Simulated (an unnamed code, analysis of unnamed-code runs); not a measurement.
# CsLiBr2 (P4/nmm), nudged elastic band: V_Br hop (4.2 Å) (q = +1), part 2 of 3

Wanted: path and barrier of a jump of Br in CsLiBr2 (P4/nmm) at charge +1. The case: V_Br hop (4.2 Å), in a cell of 64 host atoms with 1 Br taken out.

unnamed code; plane-wave PAW DFT, PBEsol; nudged elastic band between two relaxed defect structures at fixed charge in a uniform background.

So far: Set-up; Relaxation of the start point, charge +1; Relaxation of the end point, charge +1.

### Step 4. Nudged elastic band, charge +1

5 movable images are laid between the ends on a pair-potential path, which keeps atoms from colliding in the first guess. Each image feels the true force across the path and a spring force along it. The highest image is set to climb to the top of the path.

This step: plane-wave PAW DFT, PBEsol; nudged elastic band between two relaxed defect structures at fixed charge in a uniform background.

Contents of qp1.neb/input.yaml:

```yaml
crystal:
  lattice:
    - [10.21487051, 10.21487051, 0.0]
    - [-10.21487051, 10.21487051, 0.0]
    - [0.0, 0.0, 9.8110832]
  atoms:
    - { symbol: Cs, position: [0.12342171, 0.12344421, 0.30005547] }
    - { symbol: Cs, position: [0.37503199, 0.37516206, 0.291587] }
    - { symbol: Cs, position: [0.11307815, 0.37491059, 0.70260043] }
    - { symbol: Cs, position: [0.37502262, 0.11300012, 0.70283357] }
    - { symbol: Li, position: [0.12349751, 0.37507256, 0.08402558] }
    - { symbol: Li, position: [0.37496886, 0.1236779, 0.08422086] }
    - { symbol: Li, position: [0.12255624, 0.12271932, 0.91495129] }
    - { symbol: Li, position: [0.37519919, 0.37494741, 0.9535439] }
    - { symbol: Br, position: [0.12734058, 0.12734313, 0.66330324] }
    - { symbol: Br, position: [0.13079843, 0.37517632, 0.33739619] }
    - { symbol: Br, position: [0.3751258, 0.13091151, 0.33754436] }
    - { symbol: Br, position: [-5.265e-05, -0.00022574, -0.00130453] }
    - { symbol: Br, position: [0.25158589, 0.25170224, -0.0107728] }
    - { symbol: Br, position: [0.00078211, 0.24993577, 0.00163478] }
    - { symbol: Br, position: [0.25004373, 0.0009181, 0.0015673] }
    - { symbol: Cs, position: [0.12315767, 0.62669515, 0.30007133] }
    - { symbol: Cs, position: [0.3749469, 0.8751199, 0.30089274] }
    - { symbol: Cs, position: [0.12283431, 0.87497493, 0.69967743] }
    - { symbol: Cs, position: [0.37467252, 0.6370922, 0.70276839] }
    - { symbol: Li, position: [0.12409169, 0.87506778, 0.08478641] }
    - { symbol: Li, position: [0.37484808, 0.62664482, 0.0843084] }
    - { symbol: Li, position: [0.12247708, 0.62721063, 0.91495832] }
    - { symbol: Li, position: [0.37482825, 0.87504844, 0.92005783] }
    - { symbol: Br, position: [0.12694647, 0.62262505, 0.66327184] }
    - { symbol: Br, position: [0.3747436, 0.8750264, 0.66624957] }
    - { symbol: Br, position: [0.12566128, 0.87513169, 0.33664419] }
    - { symbol: Br, position: [0.37469273, 0.61941671, 0.3376601] }
    - { symbol: Br, position: [0.00091755, 0.49980819, 0.00154602] }
    - { symbol: Br, position: [0.24971687, 0.74932614, 0.00155661] }
    - { symbol: Br, position: [-0.00035743, 0.74996235, -0.00054785] }
    - { symbol: Br, position: [0.25179625, 0.49855967, -0.01173263] }
    - { symbol: Cs, position: [0.62665264, 0.12321801, 0.29971767] }
    - { symbol: Cs, position: [0.87507037, 0.3746241, 0.3007563] }
    - { symbol: Cs, position: [0.63693602, 0.37453962, 0.70281678] }
    - { symbol: Cs, position: [0.87488796, 0.12264211, 0.69942369] }
    - { symbol: Li, position: [0.62670261, 0.37493177, 0.08419564] }
    - { symbol: Li, position: [0.87508164, 0.12379504, 0.08446604] }
    - { symbol: Li, position: [0.62732936, 0.12229805, 0.91477443] }
    - { symbol: Li, position: [0.87505341, 0.37469926, 0.91992951] }
    - { symbol: Br, position: [0.62260472, 0.12698465, 0.66307628] }
    - { symbol: Br, position: [0.8749999, 0.37459313, 0.66615151] }
    - { symbol: Br, position: [0.6193563, 0.37476266, 0.33761442] }
    - { symbol: Br, position: [0.87505543, 0.12525686, 0.33639897] }
    - { symbol: Br, position: [0.49994979, 0.00061959, 0.00159773] }
    - { symbol: Br, position: [0.74926048, 0.24961211, 0.00139148] }
    - { symbol: Br, position: [0.49854951, 0.25138395, -0.01134271] }
    - { symbol: Br, position: [0.75008196, -0.00045649, -0.0010475] }
    - { symbol: Cs, position: [0.62636259, 0.62632978, 0.30003751] }
    - { symbol: Cs, position: [0.87497961, 0.8746886, 0.30025241] }
    - { symbol: Cs, position: [0.62679248, 0.87470357, 0.69948296] }
    - { symbol: Cs, position: [0.87468695, 0.62668229, 0.69943539] }
    - { symbol: Li, position: [0.62584021, 0.87479436, 0.08461583] }
    - { symbol: Li, position: [0.87487504, 0.62579819, 0.08459615] }
    - { symbol: Li, position: [0.62706942, 0.62706954, 0.91501696] }
    - { symbol: Li, position: [0.87490854, 0.87464651, 0.91539146] }
    - { symbol: Br, position: [0.62217045, 0.62214385, 0.66335446] }
    - { symbol: Br, position: [0.87483134, 0.87455263, 0.66330144] }
    - { symbol: Br, position: [0.62420046, 0.87477663, 0.33649676] }
    - { symbol: Br, position: [0.87476017, 0.62392832, 0.3364928] }
    - { symbol: Br, position: [0.49869529, 0.49834948, -0.00958739] }
    - { symbol: Br, position: [0.74976229, 0.74967881, -0.00084891] }
    - { symbol: Br, position: [0.49962839, 0.74917671, 0.00126415] }
    - { symbol: Br, position: [0.74939492, 0.49959891, 0.00102692] }
total_charge: 1
basis:
  ecutwfc: 420
  xc_grid: 2
hamiltonian:
  xc: pbesol
kpoints:
  mp_grid: { grid: [1, 1, 1], shift: [0.25, 0.25, 0.25] }
scf:
  occupations: { method: fixed }
  max_iter: 100
output:
  forces: true
neb:
  images: 5
  f_tol: 0.04
  climbing: true
  initial_path: idpp
  max_iterations: 45
  order_check: false
  final_atoms:
    - { symbol: Cs, position: [0.12443574, 0.12338696, 0.30364237] }
    - { symbol: Cs, position: [0.37787931, 0.3723746, 0.30410177] }
    - { symbol: Cs, position: [0.1230342, 0.37200215, 0.69520937] }
[... 1 atom line left out ...]
    - { symbol: Li, position: [0.11063455, 0.35969432, 0.09154335] }
[... 2 atom lines left out ...]
    - { symbol: Li, position: [0.39031073, 0.35996138, 0.90760422] }
[... 4 atom lines left out ...]
    - { symbol: Br, position: [0.25051475, 0.27074266, -0.00058626] }
[... 5 atom lines left out ...]
    - { symbol: Cs, position: [0.37764456, 0.62706195, 0.69525303] }
[... 1 atom line left out ...]
    - { symbol: Li, position: [0.38992698, 0.63979139, 0.09163546] }
    - { symbol: Li, position: [0.11010749, 0.63948541, 0.9085835] }
[... 1 atom line left out ...]
    - { symbol: Br, position: [0.12597429, 0.62366886, 0.66374411] }
[... 6 atom lines left out ...]
    - { symbol: Br, position: [0.37465694, 0.37545998, -0.33725079] }
[... 14 atom lines left out ...]
    - { symbol: Br, position: [0.50367731, 0.24673986, 0.00143586] }
[... 13 atom lines left out ...]
    - { symbol: Br, position: [0.47910111, 0.49997256, -0.00038155] }
[... 2 atom lines left out ...]
    - { symbol: Br, position: [0.75012864, 0.49945348, -0.00023114] }
```

The run is started by

```console
> dft run input.yaml --threads 32 --pin off --max-ram 84787MiB --backend cuda --events-out ev --progress --plain --runs-dir out --max-vram 78GiB
```

Numbers of over 12 decimals in the logs are rounded to 6 here.

What it wrote:

```text
Warning: neb: disabling space-group detection — the band's intermediate images generally break the endpoint symmetry, so the full k-mesh is solved, and no spatial operation symmetrises the density, ex [...]
[...]
Crystal: 63 atoms, lattice volume = 2047.447 Å³
Basis set: ecut = 420 eV, 39949 PW (Γ), exchange–correlation on 200×200×144 points (8 copies of the dense FFT grid, shifted against one another)
Bands: 267, of which v1, the nominal top of the filled ones, is band 204 counted from 1 (203 counted from 0)
[...]
k-points: 1
[...]
SCF iter   1: F=—  HF=-177560.798121 eV  |F-HF|=—  |Δ(HF+E_count)|=         —  Δρ=1.54e-3  dr2=8.74e-2  ethr=1.77e-3  ⟨swp⟩=7.0  Hψ=920  notcnv=0  defer=61
[...]
SCF iter   2: F=—  HF=-177560.775796 eV  |F-HF|=—  |Δ(HF+E_count)|=   2.23e-2  Δρ=7.82e-4  dr2=2.15e-2  ethr=2.14e-5  ⟨swp⟩=4.0  Hψ=469  notcnv=0  defer=61
[...]
SCF iter   7: F=-177560.777251 eV  HF=-177560.777251 eV  |F-HF|=4.06e-8  |Δ(HF+E_count)|=   3.12e-7  Δρ=1.42e-6  dr2=6.33e-8  ethr=2.45e-11  ⟨swp⟩=5.0  Hψ=931  notcnv=0
SCF 1 converged in 7 iterations: F = -177560.777251 eV  dr2 = 6.33e-8
[...]
SCF 9 converged in 7 iterations: F = -177560.464942 eV  dr2 = 4.50e-8
[...]
SCF 11 converged in 7 iterations: F = -177560.649182 eV  dr2 = 7.09e-8
[...]
SCF 33 converged in 5 iterations: F = -177560.454870 eV  dr2 = 5.58e-8
[...]
```

It took 18 s on 1 × NVIDIA GB200 with 32 threads of Arm Neoverse V2, shared host; peak memory 2.6 GiB.

Images along the path:

| image | path (Å) | energy (eV) | Br31: x, y, z (Å) |
| --- | --- | --- | --- |
| 0 | 0.000 | 0.0000 | -2.521, 7.665, -0.115 |
| 1 | 0.808 | 0.0540 | -2.397, 7.704, -0.627 |
| 2 | 1.616 | 0.2060 | -2.154, 7.712, -1.235 |
| 3 | 2.415 | 0.3220 | -1.730, 7.687, -1.836 |
| 4 | 3.359 | 0.1040 | -1.093, 7.683, -2.479 |
| 5 | 4.291 | -0.2720 | -0.441, 7.674, -2.991 |
| 6 | 5.223 | -0.3800 | -0.008, 7.662, -3.309 |

Numbers from this step:

```
free energy      : -177560.4549 eV
barrier forward  : 0.3224 eV
barrier backward : 0.7017 eV
end less start   : -0.3793 eV
hop length       : 4.064 Å
```

Track of the atom that was set to move:

| image | x (Å) | y (Å) | z (Å) | nearest neighbour | distance (Å) |
| --- | --- | --- | --- | --- | --- |
| 0 | -2.521 | 7.665 | -0.115 | Li | 2.546 |
| 1 | -2.397 | 7.704 | -0.627 | Li | 2.478 |
| 2 | -2.154 | 7.712 | -1.235 | Li | 2.403 |
| 3 | -1.73 | 7.687 | -1.836 | Li | 2.347 |
| 4 | -1.093 | 7.683 | -2.479 | Li | 2.352 |
| 5 | -0.441 | 7.674 | -2.991 | Li | 2.415 |
| 6 | -0.008 | 7.662 | -3.309 | Li | 2.423 |

The band met its tolerance of 0.04 eV/Å after 7 iterations, with image 3 on top (the start counts as 0). Br31, which moves farthest between the ends, has 4 Li at 2.55 to 2.74 Å nearest at the start and 1 Li at 2.35 Å at the top.

### Step 5. Single point at the start point, PBEsol, denser k-mesh

Three single points on a mesh of more k-points (start, top, end) test the sampling. The start is shown; top and end are run alike.

This step: plane-wave PAW DFT, PBEsol; single point of a defect supercell on a structure of the PBEsol path.

Contents of qp1.start.mesh/input.yaml:

```yaml
crystal:
  lattice:
    - [10.21487051, 10.21487051, 0.0]
    - [-10.21487051, 10.21487051, 0.0]
    - [0.0, 0.0, 9.8110832]
  atoms:
    - { symbol: Cs, position: [0.12342171, 0.12344421, 0.30005547] }
    - { symbol: Cs, position: [0.37503199, 0.37516206, 0.291587] }
    - { symbol: Cs, position: [0.11307815, 0.37491059, 0.70260043] }
[... 1 atom line left out ...]
    - { symbol: Li, position: [0.12349751, 0.37507256, 0.08402558] }
[... 2 atom lines left out ...]
    - { symbol: Li, position: [0.37519919, 0.37494741, 0.9535439] }
[... 4 atom lines left out ...]
    - { symbol: Br, position: [0.25158589, 0.25170224, -0.0107728] }
[... 5 atom lines left out ...]
    - { symbol: Cs, position: [0.37467252, 0.6370922, 0.70276839] }
[... 1 atom line left out ...]
    - { symbol: Li, position: [0.37484808, 0.62664482, 0.0843084] }
    - { symbol: Li, position: [0.12247708, 0.62721063, 0.91495832] }
[... 1 atom line left out ...]
    - { symbol: Br, position: [0.12694647, 0.62262505, 0.66327184] }
[... 6 atom lines left out ...]
    - { symbol: Br, position: [0.25179625, 0.49855967, -0.01173263] }
[... 14 atom lines left out ...]
    - { symbol: Br, position: [0.49854951, 0.25138395, -0.01134271] }
[... 13 atom lines left out ...]
    - { symbol: Br, position: [0.49869529, 0.49834948, -0.00958739] }
[... 2 atom lines left out ...]
    - { symbol: Br, position: [0.74939492, 0.49959891, 0.00102692] }
total_charge: 1
basis:
  ecutwfc: 420
  xc_grid: 2
hamiltonian:
  xc: pbesol
kpoints:
  mp_grid: { grid: [2, 2, 2], shift: [0.5, 0.5, 0.5] }
scf:
  occupations: { method: fixed }
  max_iter: 100
output:
  forces: true
  eigenvalues: true
checkpoint:
  write: "../qp1.start.mesh.run"
  compress: false
  write_wavefunctions: false
  write_every: 100000
```

What it wrote:

```text
[...]
Crystal: 63 atoms, lattice volume = 2047.447 Å³
Basis set: ecut = 420 eV, 39949 PW (Γ), exchange–correlation on 200×200×144 points (8 copies of the dense FFT grid, shifted against one another)
Bands: 267, of which v1, the nominal top of the filled ones, is band 204 counted from 1 (203 counted from 0)
[...]
SCF iter   1: F=—  HF=-177560.795906 eV  |F-HF|=—  |Δ(HF+E_count)|=         —  Δρ=1.53e-3  dr2=8.70e-2  ethr=1.77e-3  ⟨swp⟩=6.0  Hψ=4064  notcnv=0  defer=244
[...]
SCF iter   2: F=—  HF=-177560.776035 eV  |F-HF|=—  |Δ(HF+E_count)|=   1.99e-2  Δρ=7.89e-4  dr2=2.20e-2  ethr=2.13e-5  ⟨swp⟩=4.0  Hψ=1985  notcnv=0  defer=244
[...]
SCF iter   6: F=—  HF=-177560.777233 eV  |F-HF|=—  |Δ(HF+E_count)|=   5.57e-4  Δρ=4.70e-6  dr2=8.09e-7  ethr=4.32e-9  ⟨swp⟩=2.0  Hψ=1768  notcnv=0  defer=120
SCF iter   7: F=-177560.777234 eV  HF=-177560.777233 eV  |F-HF|=2.98e-8  |Δ(HF+E_count)|=   4.12e-7  Δρ=1.32e-6  dr2=6.35e-8  ethr=2.45e-11  ⟨swp⟩=24.5  Hψ=6640  notcnv=0
SCF 1 converged in 7 iterations: F = -177560.777234 eV  dr2 = 6.35e-8
[...]
SCF converged after 7 iterations
Free energy (F): -177560.777234 eV
[...]
Fermi energy:    2.066345 eV
[...]
```

Wall time 1.9 s (1 × NVIDIA GB200 with 32 threads); peak memory 1.3 GiB; 6.3 s of CPU time.

Numbers from this step:

| Property | Result |
| --- | --- |
| free energy | -177560.7772 eV |

### Step 6. Barrier from single points, PBEsol, denser k-mesh

Analysis of the runs above: barrier from PBEsol single points on the PBEsol path.

It gives:

```yaml
barrier_forward: 0.3224 eV
barrier_backward: 0.7017 eV
end_less_start: -0.3793 eV
```

This gives 0.322 eV against the band's 0.322 eV (backward 0.702 against 0.702 eV). This mesh holds only the band's own point and its sign variants, so it tests the average over those and no finer sampling.

[end of part 2 of 3]

[Logs are printed without paths, hosts, clocks, repeated set-up lines and the standing remarks that a program may print on its own settings, such as how far it seeks lower states.]

[Hosts, paths, dates, database ids (printed as entryN), source tags and the programs' standing remarks are cut or masked in the printed files.]
